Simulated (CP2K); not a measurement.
# Inner-shell spectrum of ketene, part 2 of 2

Where do the core excitations of ketene lie (O K and C K edges), and which settings decide that?

CP2K 2026.2; core excitations of ketene by linear-response TDDFT with core-valence separation.

So far. Step 2 (Relaxing the start structure): The optimisation converged. Bond lengths (Å): C1–C2 1.316, C2–O3 1.177, C–H 1.087. Step 4 (GW2X correction, O K edge): Against PBEh(45%) in aug-cc-pVTZ, the leading line moves by +3.05 eV, to 530.90 eV.

## Step 5: C K edge, PBEh(45%), aug-cc-pVTZ

Level of this step: core excitations by linear-response TDDFT with core-valence separation, all-electron GAPW, PBEh(45%) (CP2K).

One atom of each bonding pattern is excited: C1 (bonded to C and 2 H) and C2 (bonded to C and O).

File run.inp:

```
&GLOBAL
  PROJECT mol
  RUN_TYPE ENERGY
  PRINT_LEVEL LOW
  PREFERRED_DIAG_LIBRARY SCALAPACK
&END GLOBAL
&FORCE_EVAL
  &DFT
    BASIS_SET_FILE_NAME EMSL_BASIS_SETS
    POTENTIAL_FILE_NAME POTENTIAL
    AUTO_BASIS RI_XAS MEDIUM
    CHARGE 0
    &MGRID
      CUTOFF 300
      REL_CUTOFF 50
      NGRIDS 5
    &END MGRID
    &QS
      METHOD GAPW
    &END QS
    &POISSON
      PERIODIC NONE
      PSOLVER WAVELET
    &END POISSON
    &SCF
      SCF_GUESS RESTART
      EPS_SCF 1.0E-07
      MAX_SCF 60
    &END SCF
    &XC
      &XC_FUNCTIONAL
        &HYB_GGA_XC_PBEH
          _BETA 0.45
        &END HYB_GGA_XC_PBEH
      &END XC_FUNCTIONAL
      &HF
        FRACTION 0.45
        &MEMORY
          MAX_MEMORY 3000
        &END MEMORY
      &END HF
    &END XC
    &XAS_TDP
      &DONOR_STATES
        DEFINE_EXCITED BY_INDEX
        ATOM_LIST 1 2
        STATE_TYPES 1s 1s
        N_SEARCH 3
        LOCALIZE
      &END DONOR_STATES
      TAMM_DANCOFF T
      N_EXCITED 30
      GRID C 150 200
      &KERNEL
        RI_REGION 3
        &XC_FUNCTIONAL
          &HYB_GGA_XC_PBEH
            _BETA 0.45
          &END HYB_GGA_XC_PBEH
        &END XC_FUNCTIONAL
        &EXACT_EXCHANGE
          FRACTION 0.45
        &END EXACT_EXCHANGE
      &END KERNEL
    &END XAS_TDP
    &LOCALIZE
    &END LOCALIZE
  &END DFT
  &SUBSYS
    &CELL
      ABC 12 12 12
      PERIODIC NONE
    &END CELL
    &TOPOLOGY
      &CENTER_COORDINATES
      &END CENTER_COORDINATES
    &END TOPOLOGY
    &COORD
      C    -0.542837    0.017632   -0.059572
      C     0.764556   -0.023684    0.085684
      O     1.934104   -0.061362    0.213738
      H    -1.048217    0.977023   -0.129503
      H    -1.107607   -0.909609   -0.110348
    &END COORD
    &KIND C
      BASIS_SET aug-cc-pVTZ
      POTENTIAL ALL
    &END KIND
    &KIND O
      BASIS_SET aug-cc-pVTZ
      POTENTIAL ALL
    &END KIND
    &KIND H
      BASIS_SET aug-cc-pVTZ
      POTENTIAL ALL
    &END KIND
  &END SUBSYS
&END FORCE_EVAL
```

Run with:

```
> OMP_NUM_THREADS=2 cp2k.psmp -i run.inp -o run.out
```

Numbers of over 12 decimals in the logs are rounded to 6 here.

What it wrote:

```text
 [... SCF ...]
 Total energy:                                              -152.484615
 [...]
  # Start of calculations for donor state of type 1s for atom   1 of kind C
    The following localized MO(s) have been associated with the donor state(s)
    based on the overlap with the components of a minimal STO basis:
                                             Spin   MO index     overlap(sum)
                                                1          3          1.01033
[...]
Mulliken population analysis retricted to the associated MO(s) yields:
                                                  Spin  MO index     charge
                                                     1         2      1.013
    Calculations done:
    First singlet XAS excitation energy (eV):                281.870109
  !===========================================================================!
  !     End of TDDFPT driven X-rays absorption spectroscopy calculations      !
  !===========================================================================!
 ENERGY| Total FORCE_EVAL ( QS ) energy [hartree]           -152.484615
```

Elapsed: 26 s, on 2 threads of Arm Neoverse V1, shared host; peak memory 1.9 GiB; 45 s of CPU time.

184 basis functions. The leading line of an atom is its first one with 35 % of the strongest within 2.5 eV of its lowest line over the strength cut. The first lines with a strength over 0.0015, states within 0.01 eV together:

| atom | energy (eV) | states | strength, one atom |
| --- | --- | --- | --- |
| C1 (bonded to C and 2 H) | 282.77 | 1 | 0.0371 |
|  | 284.71 | 1 | 0.0166 |
|  | 285.03 | 1 | 0.0094 |
|  | 285.36 | 1 | 0.0094 |
|  | 286.01 | 1 | 0.0092 |
|  | 286.61 | 1 | 0.0031 |
|  | 286.77 | 1 | 0.0027 |
| C2 (bonded to C and O) | 281.87 | 1 | 0.0778 |
|  | 284.79 | 1 | 0.0746 |
|  | 289.80 | 1 | 0.0032 |
|  | 290.21 | 1 | 0.0017 |
|  | 292.60 | 1 | 0.0040 |
|  | 293.59 | 1 | 0.0132 |
|  | 294.09 | 1 | 0.0025 |

On this uncorrected scale the thresholds (GW2X ionisation energy less its shift, from the run below) lie at C1 286.1 and C2 289.5 eV; lines above them are discretised continuum.

Broadened with Gaussians of full width 0.5 eV, alike atoms added (oscillator strength per eV; rows of zeros left out):

| E (eV) | sum | C1 | C2 |
| --- | --- | --- | --- |
| 281.25 | 0.002 | 0.000 | 0.002 |
| 281.50 | 0.033 | 0.001 | 0.032 |
| 281.75 | 0.124 | 0.000 | 0.124 |
| 282.00 | 0.121 | 0.000 | 0.121 |
| 282.25 | 0.033 | 0.004 | 0.030 |
| 282.50 | 0.033 | 0.031 | 0.002 |
| 282.75 | 0.069 | 0.069 | 0.000 |
| 283.00 | 0.039 | 0.039 | 0.000 |
| 283.25 | 0.006 | 0.006 | 0.000 |
| 283.50 | 0.001 | 0.001 | 0.000 |
| 283.75 | 0.001 | 0.001 | 0.000 |
| 284.00 | 0.001 | 0.000 | 0.000 |
| 284.25 | 0.009 | 0.003 | 0.006 |
| 284.50 | 0.075 | 0.020 | 0.055 |
| 284.75 | 0.175 | 0.038 | 0.137 |
| 285.00 | 0.120 | 0.034 | 0.086 |
| 285.25 | 0.041 | 0.027 | 0.014 |
| 285.50 | 0.017 | 0.017 | 0.001 |
| 285.75 | 0.011 | 0.011 | 0.000 |
| 286.00 | 0.018 | 0.018 | 0.000 |
| 286.25 | 0.013 | 0.013 | 0.000 |
| 286.50 | 0.020 | 0.020 | 0.000 |
| 286.75 | 0.039 | 0.038 | 0.000 |
| 287.00 | 0.026 | 0.025 | 0.001 |
| 287.25 | 0.008 | 0.008 | 0.001 |
| 287.50 | 0.018 | 0.018 | 0.000 |
| 287.75 | 0.024 | 0.024 | 0.000 |
| 288.00 | 0.009 | 0.009 | 0.000 |
| 288.25 | 0.003 | 0.003 | 0.000 |
| 288.50 | 0.009 | 0.007 | 0.002 |
| 288.75 | 0.009 | 0.007 | 0.002 |
| 289.00 | 0.004 | 0.004 | 0.001 |
| 289.25 | 0.013 | 0.012 | 0.000 |
| 289.50 | 0.029 | 0.027 | 0.002 |
| 289.75 | 0.031 | 0.024 | 0.006 |
| 290.00 | 0.031 | 0.025 | 0.006 |
| 290.25 | 0.025 | 0.021 | 0.004 |
| 290.50 | 0.022 | 0.020 | 0.002 |
| 290.75 | 0.030 | 0.030 | 0.000 |
| 291.00 | 0.019 | 0.019 | 0.000 |
| 291.25 | 0.014 | 0.014 | 0.000 |
| 291.50 | 0.014 | 0.013 | 0.000 |
| 291.75 | 0.010 | 0.010 | 0.000 |
| 292.00 | 0.015 | 0.014 | 0.001 |
| 292.25 | 0.017 | 0.014 | 0.003 |
| 292.50 | 0.025 | 0.016 | 0.008 |
| 292.75 | 0.023 | 0.015 | 0.008 |
| 293.00 | 0.007 | 0.005 | 0.003 |
| 293.25 | 0.008 | 0.001 | 0.007 |
| 293.50 | 0.026 | 0.003 | 0.023 |
| 293.75 | 0.030 | 0.010 | 0.020 |

## Step 6: GW2X correction, C K edge

Changed: GW2X switched on. The orbitals of the earlier run with this functional and basis are copied in, so most of the SCF is skipped.

Changes to run.inp since step 5:

```diff
@@ -64,2 +64,4 @@
       &END KERNEL
+      &GW2X
+      &END GW2X
     &END XAS_TDP
```

What it wrote:

```text
 [... SCF ...]
 Total energy:                                              -152.484615
 [...]
  # Start of calculations for donor state of type 1s for atom   1 of kind C
    The following localized MO(s) have been associated with the donor state(s)
    based on the overlap with the components of a minimal STO basis:
                                             Spin   MO index     overlap(sum)
                                                1          3          1.01033
[...]
4                        0.000001
      Final GW2X shift for this donor MO (eV):   5.619132
    Calculations done:
    First singlet XAS excitation energy (eV):                287.489241
    Ionization potentials for XPS (GW2X):                    295.090377
  !===========================================================================!
  !     End of TDDFPT driven X-rays absorption spectroscopy calculations      !
  !===========================================================================!
 ENERGY| Total FORCE_EVAL ( QS ) energy [hartree]           -151.774380
```

The job ended after 28 s (2 threads; peak memory 2.1 GiB; 48 s of CPU time).

The closing ENERGY line (-151.774 Ha) differs from the SCF total energy (-152.485 Ha); it is printed after the GW2X step and isn't used here.

Against PBEh(45%) in aug-cc-pVTZ, the leading lines move by +4.66 eV (C1, to 287.43) and +5.62 eV (C2, to 287.49).

| atom | GW2X shift (eV) | core ionisation energy (eV) | leading line (eV) | term value (eV) |
| --- | --- | --- | --- | --- |
| C1 | 4.65 | 290.74 | 287.43 | 3.31 |
| C2 | 5.62 | 295.09 | 287.49 | 7.60 |

## Step 7: Another functional, O K edge

Changed: functional from PBEh(45%) to BHandHLYP.

File run.inp:

```
&GLOBAL
  PROJECT mol
  RUN_TYPE ENERGY
  PRINT_LEVEL LOW
  PREFERRED_DIAG_LIBRARY SCALAPACK
&END GLOBAL
&FORCE_EVAL
  &DFT
    BASIS_SET_FILE_NAME EMSL_BASIS_SETS
    POTENTIAL_FILE_NAME POTENTIAL
    AUTO_BASIS RI_XAS MEDIUM
    CHARGE 0
    &MGRID
      CUTOFF 300
      REL_CUTOFF 50
      NGRIDS 5
    &END MGRID
    &QS
      METHOD GAPW
    &END QS
    &POISSON
      PERIODIC NONE
      PSOLVER WAVELET
    &END POISSON
    &SCF
      SCF_GUESS ATOMIC
      EPS_SCF 1.0E-07
      MAX_SCF 60
    &END SCF
    &XC
      &XC_FUNCTIONAL
        &HYB_GGA_XC_BHANDHLYP
        &END HYB_GGA_XC_BHANDHLYP
      &END XC_FUNCTIONAL
      &HF
        FRACTION 0.5
        &MEMORY
          MAX_MEMORY 3000
        &END MEMORY
      &END HF
    &END XC
    &XAS_TDP
      &DONOR_STATES
        DEFINE_EXCITED BY_INDEX
        ATOM_LIST 3
        STATE_TYPES 1s
        N_SEARCH 3
        LOCALIZE
      &END DONOR_STATES
      TAMM_DANCOFF T
      N_EXCITED 30
      GRID O 150 200
      &KERNEL
        RI_REGION 3
        &XC_FUNCTIONAL
          &HYB_GGA_XC_BHANDHLYP
          &END HYB_GGA_XC_BHANDHLYP
        &END XC_FUNCTIONAL
        &EXACT_EXCHANGE
          FRACTION 0.5
        &END EXACT_EXCHANGE
      &END KERNEL
    &END XAS_TDP
    &LOCALIZE
    &END LOCALIZE
  &END DFT
  &SUBSYS
    &CELL
      ABC 12 12 12
      PERIODIC NONE
    &END CELL
    &TOPOLOGY
      &CENTER_COORDINATES
      &END CENTER_COORDINATES
    &END TOPOLOGY
    &COORD
      C    -0.542837    0.017632   -0.059572
      C     0.764556   -0.023684    0.085684
      O     1.934104   -0.061362    0.213738
      H    -1.048217    0.977023   -0.129503
      H    -1.107607   -0.909609   -0.110348
    &END COORD
    &KIND C
      BASIS_SET aug-cc-pVTZ
      POTENTIAL ALL
    &END KIND
    &KIND O
      BASIS_SET aug-cc-pVTZ
      POTENTIAL ALL
    &END KIND
    &KIND H
      BASIS_SET aug-cc-pVTZ
      POTENTIAL ALL
    &END KIND
  &END SUBSYS
&END FORCE_EVAL
```

What it wrote:

```text
 [... SCF ...]
 Total energy:                                              -152.570770
 [...]
  # Start of calculations for donor state of type 1s for atom   3 of kind O
    The following localized MO(s) have been associated with the donor state(s)
    based on the overlap with the components of a minimal STO basis:
                                             Spin   MO index     overlap(sum)
                                                1          1          1.00040
    The next best overlap for spin 1 is 0.00000 for MO with index    1
    Mulliken population analysis retricted to the associated MO(s) yields:
                                                  Spin  MO index     charge
                                                     1         1      1.001
    Calculations done:
    First singlet XAS excitation energy (eV):                530.324950
  !===========================================================================!
  !     End of TDDFPT driven X-rays absorption spectroscopy calculations      !
  !===========================================================================!
 ENERGY| Total FORCE_EVAL ( QS ) energy [hartree]           -152.570770
```

Run time: 63 s. Hardware: 2 threads; peak memory 1.9 GiB.

Against PBEh(45%) in aug-cc-pVTZ, the leading line moves by +2.48 eV, to 530.33 eV; the strength of O3's goes from 0.0432 to 0.0459. The next line of O3 over the strength cut lies 3.82 eV higher, against 3.69.

## Step 8: Another functional, C K edge

Changed: functional from PBEh(45%) to BHandHLYP. The orbitals of the earlier run with this functional and basis are copied in, so most of the SCF is skipped.

Changes to run.inp since step 5:

```diff
@@ -31,8 +31,7 @@
       &XC_FUNCTIONAL
-        &HYB_GGA_XC_PBEH
-          _BETA 0.45
-        &END HYB_GGA_XC_PBEH
+        &HYB_GGA_XC_BHANDHLYP
+        &END HYB_GGA_XC_BHANDHLYP
       &END XC_FUNCTIONAL
       &HF
-        FRACTION 0.45
+        FRACTION 0.5
         &MEMORY
@@ -56,8 +55,7 @@
         &XC_FUNCTIONAL
-          &HYB_GGA_XC_PBEH
-            _BETA 0.45
-          &END HYB_GGA_XC_PBEH
+          &HYB_GGA_XC_BHANDHLYP
+          &END HYB_GGA_XC_BHANDHLYP
         &END XC_FUNCTIONAL
         &EXACT_EXCHANGE
-          FRACTION 0.45
+          FRACTION 0.5
         &END EXACT_EXCHANGE
```

What it wrote:

```text
 [... SCF ...]
 Total energy:                                              -152.570770
 [...]
  # Start of calculations for donor state of type 1s for atom   1 of kind C
    The following localized MO(s) have been associated with the donor state(s)
    based on the overlap with the components of a minimal STO basis:
                                             Spin   MO index     overlap(sum)
                                                1          3          1.01040
[...]
Mulliken population analysis retricted to the associated MO(s) yields:
                                                  Spin  MO index     charge
                                                     1         2      1.013
    Calculations done:
    First singlet XAS excitation energy (eV):                283.744117
  !===========================================================================!
  !     End of TDDFPT driven X-rays absorption spectroscopy calculations      !
  !===========================================================================!
 ENERGY| Total FORCE_EVAL ( QS ) energy [hartree]           -152.570770
```

Elapsed: 26 s, on 2 threads; peak memory 1.9 GiB.

Against PBEh(45%) in aug-cc-pVTZ, the leading lines move by +1.97 eV (C1, to 284.74) and +1.87 eV (C2, to 283.74); the strength of C1's goes from 0.0371 to 0.0416.

## Step 9: GW2X on another functional, O K edge

Changed: functional from PBEh(45%) to BHandHLYP and GW2X switched on. The orbitals of the earlier run with this functional and basis are copied in, so most of the SCF is skipped.

File run.inp:

```
&GLOBAL
  PROJECT mol
  RUN_TYPE ENERGY
  PRINT_LEVEL LOW
  PREFERRED_DIAG_LIBRARY SCALAPACK
&END GLOBAL
&FORCE_EVAL
  &DFT
    BASIS_SET_FILE_NAME EMSL_BASIS_SETS
    POTENTIAL_FILE_NAME POTENTIAL
    AUTO_BASIS RI_XAS MEDIUM
    CHARGE 0
    &MGRID
      CUTOFF 300
      REL_CUTOFF 50
      NGRIDS 5
    &END MGRID
    &QS
      METHOD GAPW
    &END QS
    &POISSON
      PERIODIC NONE
      PSOLVER WAVELET
    &END POISSON
    &SCF
      SCF_GUESS RESTART
      EPS_SCF 1.0E-07
      MAX_SCF 60
    &END SCF
    &XC
      &XC_FUNCTIONAL
        &HYB_GGA_XC_BHANDHLYP
        &END HYB_GGA_XC_BHANDHLYP
      &END XC_FUNCTIONAL
      &HF
        FRACTION 0.5
        &MEMORY
          MAX_MEMORY 3000
        &END MEMORY
      &END HF
    &END XC
    &XAS_TDP
      &DONOR_STATES
        DEFINE_EXCITED BY_INDEX
        ATOM_LIST 3
        STATE_TYPES 1s
        N_SEARCH 3
        LOCALIZE
      &END DONOR_STATES
      TAMM_DANCOFF T
      N_EXCITED 30
      GRID O 150 200
      &KERNEL
        RI_REGION 3
        &XC_FUNCTIONAL
          &HYB_GGA_XC_BHANDHLYP
          &END HYB_GGA_XC_BHANDHLYP
        &END XC_FUNCTIONAL
        &EXACT_EXCHANGE
          FRACTION 0.5
        &END EXACT_EXCHANGE
      &END KERNEL
      &GW2X
      &END GW2X
    &END XAS_TDP
    &LOCALIZE
    &END LOCALIZE
  &END DFT
  &SUBSYS
    &CELL
      ABC 12 12 12
      PERIODIC NONE
    &END CELL
    &TOPOLOGY
      &CENTER_COORDINATES
      &END CENTER_COORDINATES
    &END TOPOLOGY
    &COORD
      C    -0.542837    0.017632   -0.059572
      C     0.764556   -0.023684    0.085684
      O     1.934104   -0.061362    0.213738
      H    -1.048217    0.977023   -0.129503
      H    -1.107607   -0.909609   -0.110348
    &END COORD
    &KIND C
      BASIS_SET aug-cc-pVTZ
      POTENTIAL ALL
    &END KIND
    &KIND O
      BASIS_SET aug-cc-pVTZ
      POTENTIAL ALL
    &END KIND
    &KIND H
      BASIS_SET aug-cc-pVTZ
      POTENTIAL ALL
    &END KIND
  &END SUBSYS
&END FORCE_EVAL
```

What it wrote:

```text
 [... SCF ...]
 Total energy:                                              -152.570770
 [...]
  # Start of calculations for donor state of type 1s for atom   3 of kind O
    The following localized MO(s) have been associated with the donor state(s)
    based on the overlap with the components of a minimal STO basis:
                                             Spin   MO index     overlap(sum)
                                                1          1          1.00040
[...]
5                        0.006671
      Final GW2X shift for this donor MO (eV):  -0.343845
    Calculations done:
    First singlet XAS excitation energy (eV):                529.981096
    Ionization potentials for XPS (GW2X):                    537.195072
  !===========================================================================!
  !     End of TDDFPT driven X-rays absorption spectroscopy calculations      !
  !===========================================================================!
 ENERGY| Total FORCE_EVAL ( QS ) energy [hartree]           -151.773812
```

Wall time 22 s (2 threads); peak memory 2 GiB; 37 s of CPU time.

The closing ENERGY line (-151.774 Ha) differs from the SCF total energy (-152.571 Ha); it is printed after the GW2X step and isn't used here.

Against PBEh(45%) in aug-cc-pVTZ, the leading line moves by +2.13 eV, to 529.98 eV. The next line of O3 over the strength cut lies 3.82 eV higher, against 3.69.

| atom | GW2X shift (eV) | core ionisation energy (eV) | leading line (eV) | term value (eV) |
| --- | --- | --- | --- | --- |
| O3 | -0.34 | 537.20 | 529.98 | 7.22 |

## Step 10: The O K edge level by level

| level | exact exchange (%) | O3 (eV) |
| --- | --- | --- |
| PBEh(45%) | 45 | 527.85 |
| BHandHLYP | 50 | 530.33 |
| PBEh(45%) + GW2X | 45 | 530.90 |
| BHandHLYP + GW2X | 50 | 529.98 |

Leading lines.

## Step 11: The C K edge level by level

| level | exact exchange (%) | C1 (eV) | C2 (eV) |
| --- | --- | --- | --- |
| PBEh(45%) | 45 | 282.77 | 281.87 |
| BHandHLYP | 50 | 284.74 | 283.74 |
| PBEh(45%) + GW2X | 45 | 287.43 | 287.49 |

Leading lines.

## Step 12: What came out

| Quantity | Value |
| --- | --- |
| O 1s ionisation energy, PBEh(45%) + GW2X | O3 537.63 eV |
| C 1s ionisation energy, PBEh(45%) + GW2X | C1 290.74 and C2 295.09 eV |
| O K edge, leading lines, PBEh(45%) + GW2X | O3 530.90 eV |
| C K edge, leading lines, PBEh(45%) + GW2X | C1 287.43 eV and C2 287.49 eV |

**Reading.** With GW2X the ionisation energy of O3 follows the functional less (537.63 and 537.20 eV) than the term value does (6.73 and 7.22 eV). At the O K edge the leading line of O3 moves from 527.9 eV (PBEh(45%)) to 530.3 eV (BHandHLYP); with GW2X it lies at 530.9 eV (PBEh(45%)) and 530.0 eV (BHandHLYP). At the C K edge the leading line of C1 moves from 282.8 eV (PBEh(45%)) to 284.7 eV (BHandHLYP); with GW2X it lies at 287.4 eV (PBEh(45%)). At PBEh(45%) + GW2X the leading lines run from C1 (bonded to C and 2 H) to C2 (bonded to C and O) over 0.06 eV. Not shown: PBE at the C K edge, which gave a spurious low root or one that runs against the share of exact exchange. Lines are vertical, at one geometry, with no vibrational structure. GW2X ionisation energies and lines can be off by 1 to 2 eV either way, and a good line position may hide errors that cancel. These values hold no scalar relativity, about 0.4 eV for O 1s. Rydberg lines, and the discretised continuum above threshold, depend on the basis and the box.

[Banner, clock and machine lines of the logs are left out without a mark of their own.]

[Logs are printed without paths, hosts, clocks, repeated set-up lines and the standing remarks that a program may print on its own settings, such as how far it seeks lower states.]

[Hosts, paths, dates, database ids (printed as entryN), source tags and the programs' standing remarks are cut or masked in the printed files.]
